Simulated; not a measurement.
## FeSi: Hubbard U from linear response

Wanted: U for Fe in FeSi without fitting to experiment, with its cost and its spread between recipes.

Method: functionals named at each step; plane waves, collinear spin, no spin–orbit coupling.

The database entry behind the starting cell differs from later determinations by our own check (an axis about 1.4 % long against later determinations), so it need not match the best structure at ambient conditions.

**1. The structure**

It takes space group P2_13 (No. 198, cubic). The conventional cell has a = 4.551 Å, b = 4.551 Å, c = 4.551 Å, α = 90.00°, β = 90.00°, γ = 90.00°. Nearest to Fe lie 7 Si at 2.32 to 2.55 Å. Si has 7 Fe at 2.32 to 2.55 Å nearest. Farther neighbours are not listed.

Coordinates:

```cif
data_structure
_symmetry_space_group_name_H-M 'P2_13'
_symmetry_Int_Tables_number 198
_cell_length_a 4.5507
_cell_length_b 4.5507
_cell_length_c 4.5507
_cell_angle_alpha 90.000
_cell_angle_beta 90.000
_cell_angle_gamma 90.000
_cell_volume 94.24
loop_
_atom_site_label
_atom_site_type_symbol
_atom_site_symmetry_multiplicity
_atom_site_Wyckoff_symbol
_atom_site_fract_x
_atom_site_fract_y
_atom_site_fract_z
_atom_site_occupancy
Fe1 Fe 4 a 0.13652 0.13652 0.13652 1
Si1 Si 4 a 0.84240 0.84240 0.84240 1
```

**2. The magnetic state**

The response depends on the magnetic state, so a state is chosen first.

2 starts were run under PBE; the lowest per atom is taken, and its run is shown. Energies are taken at zero occupation width; by the printed free energies another start would be lowest, so the choice is not firm.

input.yaml

```yaml
crystal:
  lattice:
    - [4.5507, 0.0, 0.0]
    - [0.0, 4.5507, 0.0]
    - [0.0, 0.0, 4.5507]
  atoms:
    - { symbol: Fe, position: [0.13652, 0.13652, 0.13652], spin: 2.8 }
    - { symbol: Fe, position: [0.36348, 0.86348, 0.63652], spin: 2.8 }
    - { symbol: Fe, position: [0.63652, 0.36348, 0.86348], spin: -2.8 }
    - { symbol: Fe, position: [0.86348, 0.63652, 0.36348], spin: -2.8 }
    - { symbol: Si, position: [0.8424, 0.8424, 0.8424] }
    - { symbol: Si, position: [0.6576, 0.1576, 0.3424] }
    - { symbol: Si, position: [0.3424, 0.6576, 0.1576] }
    - { symbol: Si, position: [0.1576, 0.3424, 0.6576] }
magnetization:
  spin_polarized: true
kpoints:
  mp_grid: { grid: [7, 7, 7] }
hamiltonian:
  xc: pbe
scf:
  occupations: { method: fermi_dirac, width: 0.09 }
output:
  eigenvalues: true
  write_density: true
  write_potential: true
  elf: true
  volumetric_format: npy
```

On the command line:

```console
> dft run input.yaml --threads 4 --pin off --max-ram 14336MiB --backend cpu --events-out ev --progress --plain --runs-dir out
```

Numbers of over 12 decimals in the logs are rounded to 6 here.

The program printed:

```text
Engine: dft, aarch64-unknown-linux-gnu
Pseudopotentials: kind: paw
Pseudopotential: Fe, paw, valence charge 16, recommended cutoff 420 eV (normal), Fe.paw
Pseudopotential: Si, paw, valence charge 4, recommended cutoff 420 eV (normal), Si.paw
Functional definition: PBE
  parameter kappa = 0.804
  parameter beta = 0.066725
  exchange = pbe_x(kappa = kappa, mu = beta*pi^2/3)
  correlation = pbe_c(beta = beta)
Crystal: 8 atoms, lattice volume = 94.240 Å³
Basis set: ecut = 420 eV, 1839 PW (Γ)
Bands: 55, of which v1, the nominal top of the filled ones, is band 40 counted from 1 (39 counted from 0)
Symmetry: 2 space group operations
Space group: P21 (ITA 4), of the structure as read, at distance tolerance 4.6e-5 Å
Magnetic group: BNS 19.27 (UNI 125), of the structure as read, at distance tolerance 4.6e-5 Å
k-points: 100 of 343 (time reversal used)
Non-local potential: Fe, projectors of the file, l = 0: 3, l = 1: 2, l = 2: 3, l = 3: 1
Non-local potential: Si, projectors of the file, l = 0: 2, l = 1: 2, l = 2: 2
PAW form: soft (Blöchl's): semilocal exchange-correlation on the pseudo side does not see the compensation charge
PAW one-centre angular grid: Fe, 590 points (default); XC on 64 Gauss nodes
PAW one-centre angular grid: Si, 110 points (default); XC on 64 Gauss nodes
Initial density: superposition of atomic densities (chi_scale 0.1, normalization cell)
Starting moments: Σ|m| = 11.2 μB on 4 of 8 sites
Starting magnetic order: altermagnet, d-wave, planar spin-momentum locking; spin-degenerate planes through Γ normal to [0 1 0], [1 0 0] of the run's lattice
[...]
SCF converged after 17 iterations
Magnetization: 0.0006 μB (40.0003 up, 39.9997 down)
Absolute magnetization: 0.0009 μB (∫|ρ↑−ρ↓|, with the PAW one-centre terms)
Spin contamination: 0.0000 ħ² per cell (⟨S²⟩ above its minimum at these occupations)
Per-site moments (μB) at R_I (Å): [(0.00018171, 0.956285), (0.00018171, 0.956285), (0.000183795, 0.956285), (0.000183795, 0.956285), (-1.0851543506275945e-5, 0.956285), (-1.0851543506173566e-5, 0.956285), (-1.0855293209366758e-5, 0.956285), (-1.0855293209490515e-5, 0.956285)]
Free energy (F): -20469.049319 eV
Harris-Foulkes:  -20469.049319 eV  (|F-HF|=5.86e-10)
Internal energy: -20468.859142 eV  (E = F + TS)
E sigma→0 (E₀):  -20468.954230 eV
Entropy (-TS):   -0.190177 eV (-23.772 meV/atom)
Fermi energy:    15.451106 eV
--- Per-component energies (eV) ---
  E_band       = -891.159651
  E_kinetic    = 1593.855347
  E_local      = -10805.250565  (includes V_loc(G=0)·N_el)
  E_nonlocal   = 954.843218
  E_hartree    = 4683.838099
  E_xc         = -702.996117
  E_vxc        = -808.928850  (∫ρ·V_xc dr)
  E_paw        = -7507.830241  (= ΣΔE_a)
  E_vpaw       = -1193.360356  (= ΣTr[D̂ρ^β])
  E_aug_tail   = 0.003396  (compensation charges beyond the density's cutoff)
  E_ewald      = -8685.322279
  E_smearing   = -0.190177  (= −TS)
  E_closure    = 0.000000  (closes the sum)
  Σ components = -20469.049319   (vs F -20469.049319, Δ=0.00e0)
--- Band table (eV; the first three rows and the last of 200) ---
  k-point 0 ↑: bands = [... 36 lower, 15.1213, 15.1213, 15.3369, 15.3369, 15.9731, 15.9731, 15.9731, 18.0765, ... 11 higher]
  k-point 1 ↑: bands = [... 36 lower, 15.0084, 15.2957, 15.3025, 15.3337, 15.7690, 15.9189, 16.2896, 17.6337, ... 11 higher]
  k-point 2 ↑: bands = [... 36 lower, 14.9651, 15.1952, 15.3317, 15.3682, 15.6359, 15.7735, 16.7326, 17.3665, ... 11 higher]
  k-point 99 ↓: bands = [... 36 lower, 14.5201, 14.5776, 15.0337, 15.0579, 15.7727, 15.8535, 16.4685, 16.6163, ... 11 higher]
```

Elapsed: 3.3 min, on 4 threads of Arm Neoverse V1, shared host; peak memory 1.3 GiB.

| start | atoms | final state | energy (meV an atom) |
| --- | --- | --- | --- |
| parallel ++++ | 8 | ferromagnetic | 0.6 |
| compensated ++−− | 8 | non-magnetic | 0.0 |

No atom keeps a moment above 0.05 μB.

Spin density of the compensated ++−− start:

**3. PBE**

A run without U, to see what the plain functional makes of this start.

input.yaml

```yaml
crystal:
  lattice:
    - [4.5507, 0.0, 0.0]
    - [0.0, 4.5507, 0.0]
    - [0.0, 0.0, 4.5507]
  atoms:
    - { symbol: Fe, position: [0.13652, 0.13652, 0.13652] }
    - { symbol: Fe, position: [0.36348, 0.86348, 0.63652] }
    - { symbol: Fe, position: [0.63652, 0.36348, 0.86348] }
    - { symbol: Fe, position: [0.86348, 0.63652, 0.36348] }
    - { symbol: Si, position: [0.8424, 0.8424, 0.8424] }
    - { symbol: Si, position: [0.6576, 0.1576, 0.3424] }
    - { symbol: Si, position: [0.3424, 0.6576, 0.1576] }
    - { symbol: Si, position: [0.1576, 0.3424, 0.6576] }
kpoints:
  mp_grid: { grid: [7, 7, 7] }
hamiltonian:
  xc: pbe
scf:
  occupations: { method: fermi_dirac, width: 0.1 }
output:
  eigenvalues: true
magnetization:
  spin_polarized: false
```

The program printed:

```text
[...]
Crystal: 8 atoms, lattice volume = 94.240 Å³
Basis set: ecut = 420 eV, 1839 PW (Γ)
Bands: 48, of which v1, the nominal top of the filled ones, is band 40 counted from 1 (39 counted from 0)
Symmetry: 12 space group operations
[...]
k-points: 24 of 343 (time reversal used)
[...]
SCF iter   1: F=—  HF=-20469.075297 eV  |F-HF|=—  |Δ(HF+E_count)|=         —  Δρ=6.51e-3  dr2=1.23e-2  ethr=1.77e-3  ⟨swp⟩=6.2  Hψ=4352  notcnv=0
[...]
SCF iter   6: F=-20469.071887 eV  HF=-20469.071887 eV  |F-HF|=2.92e-8  |Δ(HF+E_count)|=   4.40e-7  Δρ=1.13e-5  dr2=8.54e-8  ethr=1.25e-10  ⟨swp⟩=2.5  Hψ=3561  notcnv=0
SCF 1 converged in 6 iterations: F = -20469.071887 eV  dr2 = 8.54e-8
[...]
SCF converged after 6 iterations
Free energy (F): -20469.071887 eV
[...]
Internal energy: -20468.831934 eV  (E = F + TS)
E sigma→0 (E₀):  -20468.951911 eV
Entropy (-TS):   -0.239953 eV (-29.994 meV/atom)
Fermi energy:    15.452415 eV
[...]
--- Band table (eV; the first three rows and the last of 24) ---
  k-point 0: bands = [... 36 lower, 15.1220, 15.1220, 15.3351, 15.3351, 15.9759, 15.9759, 15.9759, 18.0786, ... 4 higher]
  k-point 1: bands = [... 36 lower, 15.0088, 15.2940, 15.3033, 15.3320, 15.7717, 15.9218, 16.2922, 17.6355, ... 4 higher]
  k-point 2: bands = [... 36 lower, 14.9650, 15.1937, 15.3302, 15.3695, 15.6378, 15.7762, 16.7346, 17.3677, ... 4 higher]
  k-point 23: bands = [... 36 lower, 14.7335, 14.7947, 14.8083, 14.8693, 15.7089, 15.7441, 16.0151, 16.0709, ... 4 higher]
```

Wall time 2.3 s (4 threads); peak memory 0.39 GiB.

This step gave:

```
magnetization : 0 μB
final state   : non-magnetic
```

Spin is switched off in this run, so a non-magnetic state is imposed, not found.

**4. PBE, one cell**

The cheapest recipe shifts the site in the one cell.

Changes to input.yaml since step 3:

```diff
@@ -15,5 +15,8 @@
 kpoints:
-  mp_grid: { grid: [7, 7, 7] }
+  mp_grid: { grid: [6, 6, 6] }
 hamiltonian:
   xc: pbe
+  hubbard:
+    sites: [{ species: Fe, l: d, u_eff: linear-response }]
+    projectors: ortho-atomic
 scf:
```

The program printed:

```text
[...]
davidson cushion auto → off  (block headroom 8 ≥ Hubbard manifold empty extent 8; pin scf.eigensolver.cushion to override)
LR-U cycle 1: input U_eff = [0.000, 0.000, 0.000, 0.000] eV
Crystal: 8 atoms, lattice volume = 94.240 Å³
Basis set: ecut = 420 eV, 1839 PW (Γ)
Bands: 48, of which v1, the nominal top of the filled ones, is band 40 counted from 1 (39 counted from 0)
Symmetry: 12 space group operations
[...]
k-points: 24 of 216 (time reversal used)
[...]
iter 1 solved again at ethr=7.84e-3 eV; its pass at ethr=1.00e-1 eV (dr2=6.27e0 eV) is discarded
[...]
SCF iter   5: F=—  HF=-20469.075003 eV  |F-HF|=—  |Δ(HF+E_count)|=   7.53e-2  Δρ=3.83e-3  dr2=1.64e-2  ethr=2.56e-5  ⟨swp⟩=3.4  Hψ=5285  notcnv=0  defer=3
eigensolver tolerance schedule: the retry pair's looser diagonalisation over-reported the residual by 0.25 of it (diagonalisation noise at 0.27 of the residual, at the tolerance the schedule requests for it); recorded, not acted on — ethr = c·dr2/N_el stays at c = 1.0e-1
SCF iter   6: F=—  HF=-20469.071561 eV  |F-HF|=—  |Δ(HF+E_count)|=   3.44e-3  Δρ=6.30e-4  dr2=3.04e-4  ethr=2.05e-5  ⟨swp⟩=3.8  Hψ=2388  notcnv=0  defer=2
[...]
SCF iter  15: F=-20469.071773 eV  HF=-20469.071773 eV  |F-HF|=0.00e0  |Δ(HF+E_count)|=  1.82e-11  Δρ=4.86e-8  dr2=1.87e-12  ethr=1.46e-12 (applied; sched 1.00e-12)  ⟨swp⟩=2.0  Hψ=2171  notcnv=0
SCF 1 converged in 15 iterations: F = -20469.071773 eV  dr2 = 1.87e-12
[...]
Symmetry: 3 space group operations
k-points: 40 of 216 (time reversal used)
[...]
eigensolver tolerance schedule calibrated: the retry pair's looser diagonalisation under-reported the residual by θ = 0.43 (0.18/decade); ethr = c·dr2/N_el runs at the constant in force after the calibration composes with the one it found (an armed cap, an earlier calibration), c = 3.1e-2
[...]
SCF 2 converged in 11 iterations: F = -20468.981334 eV  dr2 = 8.05e-12
[...]
LR-U cycle 1: largest |computed − input| of the U and V asked for = 7.0863 eV
LR-U result after 1 cycle(s), on one cell, whose images are shifted too, at d_alpha = 0.0125 eV:
  orbit [0, 1, 2, 3]: n₀ = 7.2359, χ₀ = -1.2841 eV⁻¹, χ = -0.1262 eV⁻¹, U = 7.086 eV (written back: yes)
Signs of the perturbation — each orbit's converged response is one sign's alone; on orbit [0, 1, 2, 3], the minus sign is not solved: the plus sign's trace and free energy read its response alike
[...]
SCF 3 converged in 12 iterations: F = -20444.060250 eV  dr2 = 3.59e-8
[...]
SCF converged after 12 iterations
Free energy (F): -20444.060250 eV
[...]
Internal energy: -20444.058737 eV  (E = F + TS)
E sigma→0 (E₀):  -20444.059494 eV
Entropy (-TS):   -0.001514 eV (-0.189 meV/atom)
Fermi energy:    15.406798 eV
[...]
--- Band table (eV; the first three rows and the last of 24) ---
  k-point 0: bands = [... 36 lower, 13.6522, 14.2959, 14.2959, 14.2959, 16.2939, 16.2939, 16.2939, 17.6306, ... 4 higher]
  k-point 1: bands = [... 36 lower, 13.6571, 13.6679, 14.2324, 14.7078, 16.1960, 16.2823, 16.5704, 17.0932, ... 4 higher]
  k-point 2: bands = [... 36 lower, 13.6568, 13.6786, 14.1347, 14.4287, 16.1312, 16.2498, 16.7540, 17.2587, ... 4 higher]
  k-point 23: bands = [... 36 lower, 14.2409, 14.2409, 14.2409, 14.2409, 16.4682, 16.4682, 16.4682, 16.4682, ... 4 higher]
Occupation matrices written to <dir>
```

The job ended after 19 s (4 threads; peak memory 0.55 GiB).

Bare and screened response, and U:

| site | electrons | χ₀ (1/eV) | χ (1/eV) | U (eV) |
| --- | --- | --- | --- | --- |
| Fe1 and 3 alike | 7.236 | -1.284 | -0.1262 | 7.09 |

For Fe1 the on-site elements alone give 1/χ₀ − 1/χ = 7.15 eV, the inverses of the full matrices 6.85 eV, and the program reports 7.09 eV, after an interpolation towards a dense mesh that it makes on unshifted meshes and on single cells of several shells. The state, moments and gap printed next belong to the closing SCF at this U.

This step gave:

```yaml
magnetization: 0 μB
final_state: non-magnetic
```

U on Fe is 7.09 eV. All images of the site are shifted together here, so the value is not converged.

Spin is switched off in this run, so a non-magnetic state is imposed, not found.

**5. PBE, q-mesh 2×2×2**

A mesh of wavevectors stands for a supercell in which the shifted site is farther from its images.

Changes to input.yaml since step 4:

```diff
@@ -21,2 +21,3 @@
     projectors: ortho-atomic
+    lr: { qmesh: [2, 2, 2] }
 scf:
```

The program printed:

```text
[...]
LR-U cycle 1: input U_eff = [0.000, 0.000, 0.000, 0.000] eV
Crystal: 8 atoms, lattice volume = 94.240 Å³
Basis set: ecut = 420 eV, 1839 PW (Γ)
Bands: 48, of which v1, the nominal top of the filled ones, is band 40 counted from 1 (39 counted from 0)
Symmetry: 12 space group operations
[...]
k-points: 24 of 216 (time reversal used)
[...]
SCF iter  15: F=-20469.071773 eV  HF=-20469.071773 eV  |F-HF|=0.00e0  |Δ(HF+E_count)|=  1.82e-11  Δρ=4.86e-8  dr2=1.87e-12  ethr=1.46e-12 (applied; sched 1.00e-12)  ⟨swp⟩=2.0  Hψ=2171  notcnv=0
SCF 1 converged in 15 iterations: F = -20469.071773 eV  dr2 = 1.87e-12
[...]
LR-U reference ψ shed before the perturbed-orbit SCFs — 0.03 GiB of wavefunction and exchange-operator storage released
NSCF: frozen V_eff on 24 k-points
[...]
DFPT response loops at q = (0, 0, -0.5) (fractional): preconditioner auto → Kerker (q_TF=auto, 2.655 Å⁻¹) (partly filled bands, converged f_vac=0.000); β = 1.00, the filter's whole step (`scf.mixing.beta` (0.50) is not read by the response loops under this deck's `scf.mixing.preconditioner`; to damp them name `kerker` or `kerker_dos`, under which they read `scf.mixing.beta`, and type it under 1.00, their step now; both keys bind the ground state too); Broyden in place of MSR1
[...]
LR-U cycle 1: largest |computed − input| of the U and V asked for = 7.2247 eV
LR-U result after 1 cycle(s), on the 2×2×2 q mesh at shift [0, 0, 0]:
[...]
q = [0.0000, 0.0000, 0.0000], weight 0.1250: sites [0] shifted on 40 pairs of k-points with 48 bands, 8 passes, the loops' stops and last bands leave some 3.1e-5 eV⁻¹ in χ
[...]
SCF 2 converged in 13 iterations: F = -20443.621653 eV  dr2 = 4.02e-9
[...]
SCF converged after 13 iterations
Free energy (F): -20443.621653 eV
[...]
Internal energy: -20443.620295 eV  (E = F + TS)
E sigma→0 (E₀):  -20443.620974 eV
Entropy (-TS):   -0.001357 eV (-0.170 meV/atom)
Fermi energy:    15.419366 eV
[...]
--- Band table (eV; the first three rows and the last of 24) ---
  k-point 0: bands = [... 36 lower, 13.6246, 14.2996, 14.2996, 14.2996, 16.3125, 16.3125, 16.3125, 17.6251, ... 4 higher]
  k-point 1: bands = [... 36 lower, 13.6379, 13.6559, 14.2398, 14.7055, 16.2192, 16.3010, 16.5835, 17.0888, ... 4 higher]
  k-point 2: bands = [... 36 lower, 13.6565, 13.6705, 14.1422, 14.4128, 16.1570, 16.2701, 16.7523, 17.2602, ... 4 higher]
  k-point 23: bands = [... 36 lower, 14.2524, 14.2524, 14.2524, 14.2524, 16.4929, 16.4929, 16.4929, 16.4929, ... 4 higher]
Occupation matrices written to <dir>
```

It took 2.4 min on 4 threads; peak memory 1.2 GiB; 9.4 min of CPU time.

Bare and screened response, and U:

| site | electrons | χ₀ (1/eV) | χ (1/eV) | U (eV) |
| --- | --- | --- | --- | --- |
| Fe1 and 3 alike | 7.236 | -1.523 | -0.1269 | 7.22 |

For Fe1 the on-site elements alone give 1/χ₀ − 1/χ = 7.22 eV, the inverses of the full matrices 7.19 eV, and the program reports 7.22 eV, after an interpolation towards a dense mesh that it makes on unshifted meshes and on single cells of several shells. The state, moments and gap printed next belong to the closing SCF at this U.

This step gave:

| Quantity | Value |
| --- | --- |
| magnetization | 0 μB |
| final state | non-magnetic |

U on Fe is 7.22 eV here against 7.09 eV (+2 %) in the run that differs in the way the response is sampled alone (PBE, one cell), at 7.4 times its CPU time.

Spin is switched off in this run, so a non-magnetic state is imposed, not found.

**6. PBE, one cell**

This input is changed on purpose, to see how the response run answers a poor choice.

Changes to input.yaml since step 5:

```diff
@@ -15,3 +15,3 @@
 kpoints:
-  mp_grid: { grid: [6, 6, 6] }
+  mp_grid: { grid: [9, 9, 9] }
 hamiltonian:
@@ -21,5 +21,6 @@
     projectors: ortho-atomic
-    lr: { qmesh: [2, 2, 2] }
+    lr: { max_cycles: 5 }
 scf:
   occupations: { method: fermi_dirac, width: 0.1 }
+  max_iter: 100
 output:
```

The program printed:

```text
Error: inconsistent input (hamiltonian.hubbard.lr, hamiltonian.hubbard.sites[].u_eff, hamiltonian.hubbard.v[].v): tol/max_cycles/mixing control the self-consistent fixed-point loop, which the one-shot `linear-response` keyword does not run (on `qmesh` it reads tol unless dr2_threshold is set) — spell `self-consistent` on the computed `u_eff:` / `v:` or unset them
```

The job ended after 0.05 s (4 threads; peak memory 0.075 GiB).

The input was rejected at the start.

The program's message: “Error: inconsistent input (hamiltonian.hubbard.lr, hamiltonian.hubbard.sites[].u_eff, hamiltonian.hubbard.v[].v): tol/max_cycles/mixing control the self-consistent fixed-point loop, which the one-shot …”

The fault put into the input: cycles asked of a one-shot U.

**7. PBE, shifted q-mesh 2×2×2**

A mesh of wavevectors stands for a supercell in which the shifted site is farther from its images; shifted off q = 0, it leaves out the wavevector at which all images move together.

Changes to input.yaml since step 6:

```diff
@@ -15,3 +15,3 @@
 kpoints:
-  mp_grid: { grid: [9, 9, 9] }
+  mp_grid: { grid: [8, 8, 8] }
 hamiltonian:
@@ -21,6 +21,5 @@
     projectors: ortho-atomic
-    lr: { max_cycles: 5 }
+    lr: { qmesh: [2, 2, 2], qmesh_shift: [0.5, 0.5, 0.5] }
 scf:
   occupations: { method: fermi_dirac, width: 0.1 }
-  max_iter: 100
 output:
```

The program printed:

```text
[...]
LR-U cycle 1: input U_eff = [0.000, 0.000, 0.000, 0.000] eV
Crystal: 8 atoms, lattice volume = 94.240 Å³
Basis set: ecut = 420 eV, 1839 PW (Γ)
Bands: 48, of which v1, the nominal top of the filled ones, is band 40 counted from 1 (39 counted from 0)
Symmetry: 12 space group operations
[...]
k-points: 45 of 512 (time reversal used)
[...]
k-point 0: bands = [... 36 lower, 13.6194, 14.3004, 14.3004, 14.3004, 16.3164, 16.3164, 16.3164, 17.6240, ... 4 higher]
  k-point 1: bands = [... 36 lower, 13.6286, 13.8153, 14.2649, 14.6592, 16.2465, 16.3097, 16.4715, 17.1978, ... 4 higher]
  k-point 2: bands = [... 36 lower, 13.5140, 13.6375, 14.1903, 14.6345, 16.1835, 16.2921, 16.8024, 17.0742, ... 4 higher]
  k-point 44: bands = [... 36 lower, 14.2552, 14.2552, 14.2552, 14.2552, 16.4983, 16.4983, 16.4983, 16.4983, ... 4 higher]
Occupation matrices written to <dir>
[key lines of the parts left out:]
SCF converged after 13 iterations
Free energy (F): -20443.531093 eV
Fermi energy:    15.413302 eV
```

It took 6.3 min on 4 threads; peak memory 4 GiB; 25 min of CPU time.

Bare and screened response, and U:

| site | electrons | χ₀ (1/eV) | χ (1/eV) | U (eV) |
| --- | --- | --- | --- | --- |
| Fe1 and 3 alike | 7.236 | -1.562 | -0.1270 | 7.25 |

For Fe1 the on-site elements alone give 1/χ₀ − 1/χ = 7.24 eV, the inverses of the full matrices 7.25 eV, and the program reports 7.25 eV. The state, moments and gap printed next belong to the closing SCF at this U.

Numbers from this step:

```yaml
magnetization: 0 μB
final_state: non-magnetic
```

U on Fe is 7.25 eV here against 7.22 eV (+0.4 %) in the run that differs in the way the response is sampled and in its k-mesh (PBE, q-mesh 2×2×2), at 2.6 times its CPU time. Only one of the two values carries the program's interpolation, which is part of the difference.

Spin is switched off in this run, so a non-magnetic state is imposed, not found.

(Continued in part 2 of 2.)

[Logs and program files are shortened in this print: banners, set-up blocks, solver, clock and traceback lines can be left out without a mark of their own.]

[Logs are printed without paths, hosts, clocks, repeated set-up lines and the standing remarks that a program may print on its own settings, such as how far it seeks lower states.]

[Hosts, paths, dates, database ids (printed as entryN), source tags and the programs' standing remarks are cut or masked in the printed files.]

[Where a cell is said to come from a database of computed structures, the database is the Materials Project.]
